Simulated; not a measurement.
# NbN/AlN/NbN: predicting the conductance of a thicker barrier

How it was computed: unnamed code, plane waves with PAW datasets, PBE. Interfaces are relaxed in a short slab (with D3(BJ) where the barrier is layered), set between ideal electrode layers that go on as semi-infinite leads, and the zero-bias conductance G at 300 K comes from T(E) on a typed mesh. The error is the largest of the program's estimates from energy step, mesh, the leads' potential steps and neutrality; its separate bound for narrow resonances between the energies solved isn't counted and can be far larger. The lower electrode is NbN (rock salt 111), the upper NbN (rock salt 111) and the barrier AlN (zinc blende 111), on a net of side 3.125 Å; d is the distance between the electrodes' last planes.

What is known so far:

| planes in the barrier | d (Å) | G (S/m²) | error (%) | lead step (meV) |
| --- | --- | --- | --- | --- |
| 4 | 7.88 | 1.81e14 | 48 | 25 |
| 6 | 10.42 | 6.47e13 | 57 | 24 |

Q: A further run has 8 planes, d = 12.96 Å. Fit G ∝ exp(−βd) to the rows shown and predict its conductance.

Working: Through two points, β = ln(1.81e14 / 6.47e13) / (10.42 − 7.88) = 1.03 / 2.54 = 0.405 Å⁻¹. From the last point shown, G = 6.47e13 × exp(−0.405 × 2.54) = 2.31e13 S/m².

What the calculation gave: The run gave 1.50e13 S/m², with an error estimate of 52 % and a lead step of 24 meV. The prediction is 1.54 times that, too high by 54 %. That lies within the runs' own error estimates, carried through the fit.

**Limits.** The interfaces are ideal, one cell wide, strained to a common net and relaxed from one registry with their symmetry kept. PBE's gaps are too small, so true decay constants are likely larger where the Fermi level lies deep in a gap. No spin-orbit coupling, phonons, disorder or image charges enter. The rows shown are chosen by tests on error estimates (under 100 to 120 %), lead steps (under 150 meV, though the program warns over 25), intact interfaces and, for fits, a steady trend in the rows shown; the data set holds 414 series of this kind, and not all pass.

Wall times in the study that this comes from, which may hold more runs than are used here (PBE, cutoff 420 eV), all on 4 threads of Arm Neoverse V2, shared host:

| run | formula | atoms | k-mesh | wall time |
| --- | --- | --- | --- | --- |
| cell relaxation | NbN | 6 | 12×12×4 | 4.9 s |
| relaxation of atoms | Nb4Al3N7 | 14 | 8×8×1 | 19 s |
| SCF and transmission | Nb8AlN8 | 34 | 12×12×1 | 2.6 min |
| SCF and transmission | Nb16Al3N17 | 36 | 12×12×1 | 3 min |
| SCF and transmission | Nb8Al2N9 | 38 | 12×12×1 | 3.2 min |
